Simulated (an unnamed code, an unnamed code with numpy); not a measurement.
Records of electronic-structure calculations.

```
GaSb: band edges, effective masses and transport
1.0
     0.00000    3.06647    3.06647
     3.06647    0.00000    3.06647
     3.06647    3.06647    0.00000
Sb Ga
1 1
Direct
  0.00000 0.00000 0.00000
  0.25000 0.25000 0.25000
# method: DFT r2SCAN, scalar-relativistic, plane waves, PAW; PAW set soft_1
# program: the unnamed code and the unnamed code with numpy post-processing
# settings of one run: cutoff 500 eV, 8×8×8 k-mesh, fixed occupations, PAW set soft 1
# cost: 7 runs, 74 s in all on 4 threads of AMD EPYC (Zen 3), shared host (the runs of this entry)
# notes: The valence top is 3-fold degenerate, so holes have several branches whose masses depend on direction. Spin–orbit coupling, left out here, would split a branch off, which lowers the hole density of states and the p-type Seebeck coefficient. At 300 K and 1e18 cm⁻³ the holes give a Lorenz number of 2.30e-8 V²/K², against 1.86e-8 for one parabolic band: non-parabolic or further bands raise it, and so does an edge that the interpolation resolves poorly, so the value is rough. Semilocal functionals usually give gaps that are too small, and light masses that are too light along with them. Spin–orbit coupling is left out, which can shift and split bands of the heavier elements.
# gap: 0.416 eV, direct
# valence-band maximum: Γ
# conduction-band minimum: Γ
# electron masses (mₑ): 0.0229, 0.0229, 0.0229
# hole masses along [100], from the top branch down (mₑ): 0.261, 0.261, 0.0225
# hole masses along [111], from the top branch down (mₑ): 0.606, 0.606, 0.0206
# Seebeck coefficient at 300 K, p-type 1e19 cm⁻³ (x, y, z): 301, 301, 301 µV/K
```

```
Si: band edges, effective masses and transport
1.0
     0.00000    2.72204    2.72204
     2.72204    0.00000    2.72204
     2.72204    2.72204    0.00000
Si
2
Direct
  0.00000 0.00000 0.00000
  0.25000 0.25000 0.25000
# method: DFT r2SCAN, scalar-relativistic, plane waves, PAW; PAW set soft_1
# program: the unnamed code and the unnamed code with numpy post-processing
# settings of one run: cutoff 500 eV, 8×8×8 k-mesh, fixed occupations, PAW set soft 1
# cost: 7 runs, 20 s in all on 4 threads of AMD EPYC (Zen 3), shared host (the runs of this entry)
# notes: At 300 K and 1e18 cm⁻³ the holes give a Lorenz number of 2.15e-8 V²/K², against 1.86e-8 for one parabolic band: non-parabolic or further bands raise it, and so does an edge that the interpolation resolves poorly, so the value is rough. Semilocal functionals usually give gaps that are too small, and light masses that are too light along with them. Without spin–orbit coupling the valence top is threefold; the coupling would split off one band and change the heavy-hole masses.
# gap: 0.771 eV, indirect
# valence-band maximum: Γ
# conduction-band minimum: Γ–X at 0.84
# electron masses (mₑ): 0.191, 0.191, 0.934
# electron valleys: 6
# hole masses along [100], from the top branch down (mₑ): 0.252, 0.252, 0.172
# hole masses along [111], from the top branch down (mₑ): 0.63, 0.63, 0.0947
# Seebeck coefficient at 300 K, n-type 1e19 cm⁻³ (x, y, z): -311, -311, -311 µV/K
# Seebeck coefficient at 300 K, p-type 1e19 cm⁻³ (x, y, z): 323, 323, 323 µV/K
```

```
Band extrema and thermoelectric coefficients of InP
1.0
     0.00000    2.95384    2.95384
     2.95384    0.00000    2.95384
     2.95384    2.95384    0.00000
P In
1 1
Direct
  0.00000 0.00000 0.00000
  0.25000 0.25000 0.25000
# method: DFT r2SCAN, scalar-relativistic, plane waves, PAW; PAW set soft_1
# program: the unnamed code and the unnamed code with numpy post-processing
# settings of one run: cutoff 500 eV, 8×8×8 k-mesh, fixed occupations, PAW set soft 1
# cost: 5 runs, 41 s in all on 4 threads of AMD EPYC (Zen 3), shared host (the runs of this entry)
# notes: The valence top is 3-fold degenerate, so holes have several branches whose masses depend on direction. Spin–orbit coupling, left out here, would split a branch off, which lowers the hole density of states and the p-type Seebeck coefficient. Semilocal functionals usually give gaps that are too small, and light masses that are too light along with them. Spin–orbit coupling is left out, which can shift and split bands of the heavier elements.
# gap: 1.022 eV, direct
# valence-band maximum: Γ
# conduction-band minimum: Γ
# electron masses (mₑ): 0.0727, 0.0727, 0.0727
# hole masses along [100], from the top branch down (mₑ): 0.438, 0.438, 0.0723
# hole masses along [111], from the top branch down (mₑ): 0.98, 0.98, 0.0612
# Seebeck coefficient at 300 K, p-type 1e19 cm⁻³ (x, y, z): 360, 360, 360 µV/K
```

[Launcher and loader lines and one remark on files are left out of these logs.]

[Logs are printed without paths, hosts, clocks, repeated set-up lines and the standing remarks that a program may print on its own settings, such as how far it seeks lower states.]

[Hosts, paths, dates, database ids (printed as entryN), source tags and the programs' standing remarks are cut or masked in the printed files.]
